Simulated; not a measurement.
# Band gap of Si2MoAs4 (MoSi2N4-type monolayer) from density functionals to GW, part 2 of 2

Wanted: a ladder of band gaps for Si2MoAs4 (MoSi2N4-type monolayer), cheapest first.

Density functionals, hybrids and G0W0, plane waves, PAW. Known limits of the many-body steps: not at the basis limit; coarse mesh for a sheet; no spin-orbit coupling.

So far. Step 5 (HSE06 on the 6×6×1 mesh): The gap stands +0.25 eV against PBE. Step 6 (PBE0 on the 6×6×1 mesh): The gap stands +0.84 eV against PBE.

In doubt: masses and optical values from hybrid runs of this build are listed as unsure (step 8), which bears on the screening that GW takes from such a start.

### Step 7. G0W0@PBE, 6×6×1 mesh, 580 empty bands, screening to 65 eV, PAW set soft_1 files

Now the one-shot GW correction: screening in the RPA, then the self-energy of the levels asked for. This step takes PAW set soft_1 files.

This step: G0W0 on PBE, plane waves, PAW; PAW set soft_1.

The input, input.yaml:

```yaml
crystal:
  lattice:
    - [3.620359107, 0.0, 0.0]
    - [-1.8101795535, 3.1353229575, 0.0]
    - [0.0, 0.0, 43.0]
  atoms:
    - { symbol: Mo, position: [0.0, 0.0, 0.5] }
    - { symbol: As, position: [0.3333333333, 0.6666666667, 0.5347391276] }
    - { symbol: As, position: [0.3333333333, 0.6666666667, 0.4652608724] }
    - { symbol: Si, position: [0.3333333333, 0.6666666667, 0.5894971082] }
    - { symbol: Si, position: [0.3333333333, 0.6666666667, 0.4105028918] }
    - { symbol: As, position: [0.6666666667, 0.3333333333, 0.615340177] }
    - { symbol: As, position: [0.6666666667, 0.3333333333, 0.384659823] }
  periodic: [true, true, false]
kpoints:
  mp_grid: { grid: [6, 6, 1] }
hamiltonian:
  xc: pbe
  pseudopotentials: { kind: paw, paw: { folder: soft_1 } }
scf:
  occupations: { method: fixed }
  convergence: { dr2_threshold: 1.0e-10 }
gw:
  n_empty_bands: 580
  ecut_chi: 65.0
  qp_bands: [v2, c2]
  qp_kpoints: band_edges
  screening: { model: contour_deformation }
```

The run is started by

```console
$ dft run input.yaml --threads 4 --pin off --max-ram 17510MiB --backend cpu --events-out ev --progress --plain --runs-dir out
```

Numbers of over 12 decimals in the logs are rounded to 6 here.

The log of the run:

```text
[...]
Crystal: 7 atoms, lattice volume = 488.093 Å³
Basis set: ecut = 420 eV, 9407 PW (Γ)
Bands: 50, of which v1, the nominal top of the filled ones, is band 41 counted from 1 (40 counted from 0)
Symmetry: 12 space group operations
[...]
k-points: 7 of 36 (time reversal used)
[...]
5    43     -3.4055   -14.2583    -4.1111   -18.8554  0.6651    -2.8596    -2.9195  root ?
     6    40     -6.5750   -15.2506     1.7276   -13.2132  0.6859    -6.8986    -6.8848  root
     6    41     -4.8364   -18.6817     0.1618   -18.7711  0.6774    -4.5892    -4.5852  root
     6    42     -4.2431   -15.6855    -2.9763   -19.3420  0.6690    -3.6916    -3.5628  root ?
     6    43     -3.8261   -12.7345    -3.7322   -16.9189  0.6899    -3.3295    -3.3739  root ?
[key lines of the parts left out:]
SCF converged after 12 iterations
Free energy (F): -25652.940958 eV
Fermi energy:    -4.836442 eV
```

The job ended after 18 min (4 threads of Arm Neoverse V1, shared host; peak memory 7.8 GiB).

This step gave:

* bands summed: 621
* plane waves in the screening matrix: 615
* G0W0 gap on the mesh: 1.022 eV
* k of the valence top: 0.3333, 0.3333, 0
* k of the conduction bottom: 0.3333, 0.3333, 0
* starting gap on the mesh: 0.5934 eV
* least direct G0W0 gap on the computed points: 1.022 eV

The gap on the mesh goes from 0.59 eV to 1.02 eV, a correction of +0.43 eV. The program marks an edge row as in doubt. Between the two edge states, bare exchange in place of the xc potential would open the gap by 3.57 eV, and correlation takes back 3.14 eV.

### Step 8. G0W0@HSE06, 6×6×1 mesh, 269 empty bands, screening to 39 eV, PAW set soft_1 files

The same correction from a different start measures what one shot leaves open. Bands and cutoff are not those of the step before, so part of the change comes from them.

This step: G0W0 on HSE06, plane waves, PAW; PAW set soft_1.

Edit input.yaml of step 7 so:

```diff
@@ -17,3 +17,3 @@
 hamiltonian:
-  xc: pbe
+  xc: hse06
   pseudopotentials: { kind: paw, paw: { folder: soft_1 } }
@@ -21,6 +21,5 @@
   occupations: { method: fixed }
-  convergence: { dr2_threshold: 1.0e-10 }
 gw:
-  n_empty_bands: 580
-  ecut_chi: 65.0
+  n_empty_bands: 269
+  ecut_chi: 39.0
   qp_bands: [v2, c2]
```

The log of the run:

```text
[...]
Crystal: 7 atoms, lattice volume = 488.093 Å³
Basis set: ecut = 420 eV, 9407 PW (Γ)
Bands: 50, of which v1, the nominal top of the filled ones, is band 41 counted from 1 (40 counted from 0)
Symmetry: 12 space group operations
[...]
k-points: 7 of 36 (time reversal used)
[...]
5    42     -3.8198   -14.0031    -3.0866   -17.7154  0.7222    -3.1446    -3.1941  root ?
     5    43     -3.2126   -13.9512    -3.6767   -18.2246  0.7102    -2.5748    -2.6158  root ?
     6    40     -7.1777   -15.2391     1.8050   -13.6308  0.7286    -6.9831    -6.9810  root
     6    41     -5.1429   -18.5511     0.4238   -18.7419  0.7210    -4.5399    -4.5283  root
     6    42     -4.2956   -15.5315    -2.4870   -18.9708  0.7145    -3.5105    -3.3433  root ?
     6    43     -3.6370   -12.4499    -3.3958   -16.4085  0.7317    -3.0406    -3.0742  root
[key lines of the parts left out:]
Free energy (F): -25660.540228 eV
Fermi energy:    -5.142866 eV
```

Run time: 13 min. Hardware: 4 threads; peak memory 12 GiB.

This step gave:

```yaml
bands_summed: 310
plane_waves_in_the_screening_matrix: 253
g0w0_gap_on_the_mesh: 1.185 eV
k_of_the_valence_top: 0.3333, 0.3333, 0
k_of_the_conduction_bottom: 0.3333, 0.3333, 0
starting_gap_on_the_mesh: 0.8472 eV
least_direct_g0w0_gap_on_the_computed_points: 1.185 eV
```

Against the run with 6×6×1 mesh, 580 empty bands, screening to 65 eV, PAW set soft_1 files on PBE, the gap moves by +0.16 eV, while the start moved by +0.25 eV.

### Step 9. The ladder

Times are wall times on 4 threads of Arm Neoverse V1, shared host, good to a factor of about two. G0W0 rows are gaps on the mesh, lowered by the amount that the mesh misses the start's edges, a rough step that assumes the same correction there, and left as they are where G0W0 moved an edge. Each GW time includes its own self-consistent start, and the row with a band path holds that path's cost.

```
     level   mesh  empty bands, cutoff  gap (eV)  least direct gap (eV)     time
       PBE  6×6×1                    -      0.59                   0.59     17 s
   PBE+SOC  9×9×1                    -      0.50                   0.50  3.1 min
    r2SCAN  9×9×1                    -      0.66                   0.66     27 s
     HSE06  6×6×1                    -      0.85                   0.85  3.2 min
      PBE0  6×6×1                    -      1.43                   1.43  3.1 min
  G0W0@PBE  6×6×1           580, 65 eV      1.02                      -   18 min
G0W0@HSE06  6×6×1           269, 39 eV      1.18                      -   13 min
```

### Step 10. Summary of results

```
PBE              : 0.59 eV
PBE+SOC          : 0.50 eV
r2SCAN           : 0.66 eV
HSE06            : 0.85 eV
PBE0             : 1.43 eV
G0W0@PBE         : 1.02 eV (621 bands)
G0W0@HSE06       : 1.18 eV (310 bands)
how G0W0 is read : gap on the mesh, lowered by the amount that the mesh misses the start's edges, a rough step that assumes the same correction there
known limits     : not at the basis limit; coarse mesh for a sheet; no spin-orbit coupling
```

**Reading.** The lowest rung within 0.25 eV of G0W0@PBE is HSE06 (0.85 eV). Of the functionals, HSE06 lies nearest G0W0@PBE (−0.18 eV), at 0.18 times its time. The G0W0 values span 0.16 eV over their starting points, which themselves span 0.25 eV; the highest and lowest are at different counts of bands, so the spread is not like for like. PBE0 lies 0.58 eV above HSE06, from the long-range exchange that HSE06 screens away. Spin-orbit coupling changes the PBE gap by −0.09 eV; only rows marked SOC hold it. The G0W0 rows differ in bands and cutoff, so their differences hold a basis part of either sign. Bands and cutoff are finite, so the gap is not at the basis limit. The miss can reach some tenths of an eV and take either sign; the mesh is an error of its own. Mesh or cutoff lie under what a gap needs, so these runs test behaviour and cost; their gaps are not to be quoted. The mesh in the plane is coarse for a sheet; gap and any exciton binding can still move on denser ones. The program marks a band-edge row as in doubt, so the gap is less sure than its digits.

[Paths, hosts, dates, memory and timing lines, banners, echoed tables and standing remarks are left out of the program output.]

[Logs are printed without paths, hosts, clocks, repeated set-up lines and the standing remarks that a program may print on its own settings, such as how far it seeks lower states.]

[Runs of the session that timed out or met a known fault of the program may be left out.]

[Cells called generated may have been cut or substituted from an entry of the Crystallography Open Database or the Materials Project.]

[Hosts, paths, dates, database ids (printed as entryN), source tags and the programs' standing remarks are cut or masked in the printed files.]
